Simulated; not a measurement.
**Molecular dynamics of SiC(111) slab, H on both faces (150 atoms)**

How do the atoms of SiC(111) slab, H on both faces (150 atoms) move, and what local order do they keep?

Calculated with an electronic-structure code; Kohn-Sham DFT, PBE+D4, PAW (set soft_2), plane waves.

Report form: the programs' logs are mostly left out.

### 1. Set-up

The cell holds 150 atoms: 50 Si, 50 C and 50 H. Cell: a = 15.415 Å, b = 15.415 Å, c = 15.717 Å, α = 90.0°, β = 90.0°, γ = 60.0°. It derives from SiC (zinc-blende). Zinc-blende SiC (a = 4.36 Å), (111) slab of 4 atomic planes, 5 x 5 surface cells, H on the broken bonds of both faces, 10 Å of vacuum; displaced by a Gaussian of 0.02 Å. Regions: slab, 100 atoms (50 Si and 50 C); hydrogen, 50 atoms (50 H). Vacuum lies along c.

Limits known from the start: Sampling is at Γ alone, for a cell whose shortest periodic width is 13 Å.

### 2. Single point at the start

A single point comes first, to see the forces before anything moves.

File input.yaml:

```yaml
crystal:
  lattice:
    - [15.41493, 0.0, 0.0]
    - [7.70746, 13.34972, 0.0]
    - [0.0, 0.0, 15.71656]
  atoms:
    - { symbol: Si, position: [0.13199, 0.1322, 0.42729] }
    - { symbol: C, position: [0.20097, 0.0003, 0.38983] }
    - { symbol: Si, position: [0.06336, 0.06719, 0.58581] }
    - { symbol: C, position: [0.13215, 0.13496, 0.54835] }
    - { symbol: Si, position: [0.13585, 0.3332, 0.42778] }
    - { symbol: C, position: [0.20032, 0.19981, 0.38685] }
    - { symbol: Si, position: [0.06828, 0.26428, 0.58902] }
    - { symbol: C, position: [0.13415, 0.33169, 0.54761] }
    - { symbol: Si, position: [0.13305, 0.53436, 0.42828] }
    - { symbol: C, position: [0.1971, 0.40286, 0.38757] }
    - { symbol: Si, position: [0.06698, 0.46773, 0.58839] }
    - { symbol: C, position: [0.13368, 0.53309, 0.54684] }
    - { symbol: Si, position: [0.13369, 0.73269, 0.42806] }
    - { symbol: C, position: [0.19927, 0.59942, 0.38997] }
    - { symbol: Si, position: [0.06596, 0.66629, 0.58896] }
    - { symbol: C, position: [0.13324, 0.73477, 0.54864] }
    - { symbol: Si, position: [0.13306, 0.93398, 0.42772] }
    - { symbol: C, position: [0.20021, 0.8018, 0.38456] }
    - { symbol: Si, position: [0.0674, 0.86517, 0.58561] }
    - { symbol: C, position: [0.13163, 0.93276, 0.54817] }
    - { symbol: Si, position: [0.33402, 0.1325, 0.42631] }
    - { symbol: C, position: [0.40046, 0.99862, 0.38785] }
    - { symbol: Si, position: [0.26585, 0.06658, 0.58912] }
    - { symbol: C, position: [0.33211, 0.13241, 0.54668] }
    - { symbol: Si, position: [0.3329, 0.33339, 0.42764] }
    - { symbol: C, position: [0.39953, 0.19827, 0.38845] }
    - { symbol: Si, position: [0.26875, 0.26786, 0.58867] }
    - { symbol: C, position: [0.3363, 0.3326, 0.54897] }
    - { symbol: Si, position: [0.33618, 0.5311, 0.42663] }
    - { symbol: C, position: [0.39827, 0.39956, 0.3878] }
    - { symbol: Si, position: [0.26799, 0.4652, 0.58748] }
    - { symbol: C, position: [0.33381, 0.53084, 0.54708] }
    [... 112 atom lines left out ...]
    - { symbol: H, position: [0.99711, 0.40352, 0.31987] }
    - { symbol: H, position: [0.86674, 0.46376, 0.6834] }
    - { symbol: H, position: [0.00179, 0.59834, 0.32001] }
    - { symbol: H, position: [0.86633, 0.66731, 0.68038] }
    - { symbol: H, position: [0.00109, 0.80044, 0.31925] }
    - { symbol: H, position: [0.86633, 0.86436, 0.68444] }
kpoints:
  mp_grid: { grid: [1, 1, 1] }
hamiltonian:
  xc: pbe
  dispersion: d4
scf:
  occupations: { method: fixed }
output:
  forces: true
```

Started as:

```console
$ dft run input.yaml --threads 4 --pin off --max-ram 8192MiB --backend cpu --events-out ev --progress --plain --runs-dir out
```

Run time: 23 s. Hardware: 4 threads of Arm Neoverse V1, shared host; peak memory 3.3 GiB; 90 s of CPU time.

Numbers from this run:

| Item | Value |
| --- | --- |
| free energy | -45175.4661 eV |
| free energy per atom | -301.1698 eV/atom |
| SCF cycles | 8 |
| r.m.s. force component | 0.7187 eV/Å |
| longest force | 4.005 eV/Å |
| Fermi energy | 0.003043 eV |

The r.m.s. force component of 0.72 eV/Å sets the starting point.

Length of the force by element:

| element | coordination | atoms | mean length of the force (eV/Å) | spread | least | most |
| --- | --- | --- | --- | --- | --- | --- |
| C | all | 50 | 1.36 | 0.737 | 0.222 | 4.01 |
| H | all | 50 | 0.752 | 0.549 | 0.121 | 2.73 |
| Si | all | 50 | 1.10 | 0.432 | 0.369 | 1.97 |

### 3. Dynamics started at 300 K

A Nosé–Hoover thermostat steers the temperature while disturbing the dynamics little. The time step is 0.5 fs, short enough for the stretching of bonds to hydrogen.

input.yaml: that of step 2 with these lines changed.

```diff
@@ -16 +16,8 @@
   forces: true
+md:
+  timestep: 0.5
+  n_steps: 108
+  ensemble: nvt_nose_hoover
+  temperature: 300
+  initial_velocities: maxwell_boltzmann
+  seed: 4314
```

It took 26 min on 4 threads; peak memory 3.3 GiB.

The program notes that it switched symmetry off.

Rows from the run:

| time (fs) | T (K) | potential (meV/atom) | conserved (meV/atom) |
| --- | --- | --- | --- |
| 0.0 | 300 | 0.0 | 0.00 |
| 3.5 | 280 | 2.5 | -0.01 |
| 7.0 | 226 | 9.6 | 0.00 |
| 11.0 | 187 | 14.5 | 0.01 |
| 14.5 | 187 | 14.5 | 0.00 |
| 18.0 | 202 | 12.8 | 0.00 |
| 21.5 | 207 | 12.2 | 0.01 |
| 25.0 | 209 | 12.0 | -0.01 |
| 29.0 | 191 | 14.5 | 0.01 |
| 32.5 | 198 | 13.8 | 0.00 |
| 36.0 | 216 | 11.6 | -0.01 |
| 39.5 | 214 | 12.1 | 0.03 |
| 43.0 | 258 | 6.7 | -0.02 |
| 47.0 | 249 | 8.2 | 0.00 |
| 50.5 | 225 | 11.5 | 0.01 |
| 54.0 | 206 | 14.2 | 0.00 |

Mean square displacement from the first frame to the last: Si 0.0092 Å², C 0.011 Å², H 0.039 Å².

Table of mean square displacement by time lag:

| time lag (fs) | C (Å²) | H (Å²) | Si (Å²) |
| --- | --- | --- | --- |
| 0.5 | 1.2e-5 | 1.3e-4 | 6.2e-6 |
| 1.5 | 1.1e-4 | 0.00118 | 5.5e-5 |
| 2.5 | 2.9e-4 | 0.00315 | 1.5e-4 |
| 3.5 | 5.6e-4 | 0.00582 | 2.9e-4 |
| 4.5 | 9.0e-4 | 0.00891 | 4.6e-4 |
| 6.0 | 0.00151 | 0.0138 | 7.8e-4 |
| 7.0 | 0.00198 | 0.0170 | 0.00102 |
| 8.0 | 0.00248 | 0.0201 | 0.00128 |
| 9.0 | 0.00302 | 0.0232 | 0.00156 |
| 10.0 | 0.00357 | 0.0263 | 0.00186 |
| 11.5 | 0.00443 | 0.0312 | 0.00234 |
| 12.5 | 0.00501 | 0.0347 | 0.00268 |
| 13.5 | 0.00558 | 0.0384 | 0.00304 |
| 14.5 | 0.00613 | 0.0421 | 0.00341 |
| 15.5 | 0.00665 | 0.0456 | 0.00378 |
| 17.0 | 0.00735 | 0.0504 | 0.00434 |
| 18.0 | 0.00774 | 0.0530 | 0.00471 |
| 19.0 | 0.00809 | 0.0551 | 0.00507 |
| 20.0 | 0.00837 | 0.0567 | 0.00540 |
| 21.0 | 0.00860 | 0.0579 | 0.00572 |
| 22.5 | 0.00883 | 0.0591 | 0.00615 |
| 23.5 | 0.00892 | 0.0596 | 0.00642 |
| 24.5 | 0.00895 | 0.0598 | 0.00666 |
| 25.5 | 0.00893 | 0.0596 | 0.00689 |
| 27.0 | 0.00881 | 0.0585 | 0.00721 |

The drift taken off is the plain mean over atoms, not the centre of mass, so with hydrogen in the cell the heavy atoms' values at short lags are too large.

Over the second half of 54 fs the temperature averages 221 K with swings of 22 K r.m.s. The conserved energy stays within 0.049 meV/atom, peak to peak. From first frame to last H has the largest mean square displacement, 0.039 Å² at the end; the farthest move is 0.38 Å. The mean temperature of 221 K lies well off the 300 K of the input, so the thermostat hasn't yet brought the run to equilibrium. The run spans 0.05 ps, too short for its means to be equilibrium values.

### 4. Local order late in the run

The g(r) is a mean over the second half; what follows it is taken at the last frame.

Bonds before and after, by the cutoffs listed below:

| pair | bonds before | bonds after | mean before (Å) | mean after (Å) | spread before (Å) | spread after (Å) |
| --- | --- | --- | --- | --- | --- | --- |
| C-H | 25 | 25 | 1.083 | 1.105 | 0.027 | 0.032 |
| C-Si | 175 | 175 | 1.888 | 1.881 | 0.028 | 0.036 |
| H-Si | 25 | 25 | 1.480 | 1.532 | 0.031 | 0.031 |

Mean of 15 frames; normalised to the volume that the atoms fill. Pair distribution functions g(r), in bins of 0.2 Å:

| r (Å) | total | C-C | C-H | C-Si | H-H | H-Si | Si-Si |
| --- | --- | --- | --- | --- | --- | --- | --- |
| 1.00 | 0.48 | 0.00 | 2.17 | 0.00 | 0.00 | 0.00 | 0.00 |
| 1.20 | 0.70 | 0.00 | 3.12 | 0.00 | 0.00 | 0.00 | 0.00 |
| 1.40 | 0.32 | 0.00 | 0.00 | 0.00 | 0.00 | 1.44 | 0.00 |
| 1.60 | 0.33 | 0.00 | 0.00 | 0.00 | 0.00 | 1.47 | 0.00 |
| 1.80 | 2.08 | 0.00 | 0.00 | 9.32 | 0.00 | 0.00 | 0.00 |
| 2.00 | 0.80 | 0.00 | 0.00 | 3.60 | 0.00 | 0.00 | 0.00 |
| 2.20 | 0.01 | 0.00 | 0.00 | 0.00 | 0.00 | 0.02 | 0.00 |
| 2.40 | 0.49 | 0.00 | 0.01 | 0.00 | 0.00 | 2.20 | 0.00 |
| 2.60 | 0.35 | 0.00 | 0.52 | 0.00 | 0.12 | 0.99 | 0.00 |
| 2.80 | 0.56 | 0.01 | 1.96 | 0.00 | 1.08 | 0.00 | 0.02 |
| 3.00 | 2.38 | 8.70 | 0.25 | 0.00 | 3.61 | 0.01 | 8.55 |
| 3.20 | 1.73 | 3.76 | 2.06 | 0.00 | 2.88 | 0.47 | 3.84 |
| 3.40 | 0.89 | 0.00 | 1.43 | 0.28 | 0.59 | 1.99 | 0.00 |
| 3.60 | 1.73 | 0.00 | 0.03 | 6.88 | 0.03 | 0.83 | 0.00 |
| 3.80 | 0.20 | 0.00 | 0.08 | 0.39 | 0.00 | 0.44 | 0.00 |
| 4.00 | 0.51 | 0.00 | 1.48 | 0.00 | 0.00 | 0.80 | 0.00 |
| 4.20 | 0.32 | 0.53 | 0.71 | 0.00 | 0.00 | 0.21 | 0.49 |
| 4.40 | 0.59 | 1.53 | 0.10 | 0.00 | 0.00 | 1.00 | 1.58 |
| 4.60 | 0.36 | 0.01 | 0.00 | 0.82 | 0.00 | 0.78 | 0.00 |
| 4.80 | 0.93 | 0.00 | 0.36 | 3.54 | 0.01 | 0.27 | 0.00 |
| 5.00 | 0.58 | 0.00 | 1.42 | 0.00 | 0.27 | 1.03 | 0.00 |
| 5.20 | 0.82 | 1.56 | 1.21 | 0.00 | 0.84 | 0.56 | 1.43 |
| 5.40 | 1.50 | 3.96 | 0.93 | 0.04 | 1.21 | 1.15 | 4.07 |
| 5.60 | 0.81 | 0.00 | 0.49 | 1.92 | 0.40 | 1.05 | 0.02 |
| 5.80 | 0.39 | 0.00 | 0.92 | 0.51 | 0.34 | 0.15 | 0.00 |
| 6.00 | 0.44 | 0.17 | 0.77 | 0.00 | 1.44 | 0.30 | 0.19 |
| 6.20 | 0.99 | 1.89 | 0.61 | 0.01 | 1.06 | 1.43 | 1.87 |
| 6.40 | 0.98 | 0.00 | 0.61 | 2.39 | 0.34 | 1.22 | 0.00 |

Bonds by pair of elements; cutoffs follow the first minimum of g(r), held within bounds set by covalent radii, and pairs that aren't listed don't count as bonded (cutoffs were set anew for this text, so counts can differ from the run's own analysis):

| pair A-B | cutoff (Å) | bonds | mean length (Å) | spread (Å) | shortest (Å) | B about A | A about B |
| --- | --- | --- | --- | --- | --- | --- | --- |
| C-H | 1.34 | 25 | 1.10 | 0.032 | 1.06 | 0.5 | 0.5 |
| C-Si | 2.28 | 175 | 1.88 | 0.036 | 1.78 | 3.5 | 3.5 |
| H-Si | 1.78 | 25 | 1.53 | 0.031 | 1.48 | 0.5 | 0.5 |

How many atoms have how many bonded neighbours:

| element | mean | 1 | 4 |
| --- | --- | --- | --- |
| C | 4 | 0 | 50 |
| H | 1 | 50 | 0 |
| Si | 4 | 0 | 50 |

Bond angles (no mean is given where the spread exceeds 20°):

| angle | count | mean (°) | spread (°) |
| --- | --- | --- | --- |
| Si-C-Si | 225 | 110 | 2.5 |
| C-Si-C | 225 | 110 | 2.3 |
| H-C-Si | 75 | 108 | 3.8 |
| C-Si-H | 75 | 108 | 4.7 |

First main peaks of g(r), for some of the pairs, lie near 3.08 Å (C-C), 1.11 Å (C-H), 1.88 Å (C-Si), 3.03 Å (H-H), 1.50 Å (H-Si) and 3.07 Å (Si-Si). By these cutoffs all C atoms have 4, all H atoms have 1 and all Si atoms have 4 bonded neighbours. The Si-C-Si angle averages 110° with a spread of 2°.

(Part 1 of 2 ends here.)

[Logs are printed without paths, hosts, clocks, repeated set-up lines and the standing remarks that a program may print on its own settings, such as how far it seeks lower states.]

[Hosts, paths, dates, database ids (printed as entryN), source tags and the programs' standing remarks are cut or masked in the printed files.]
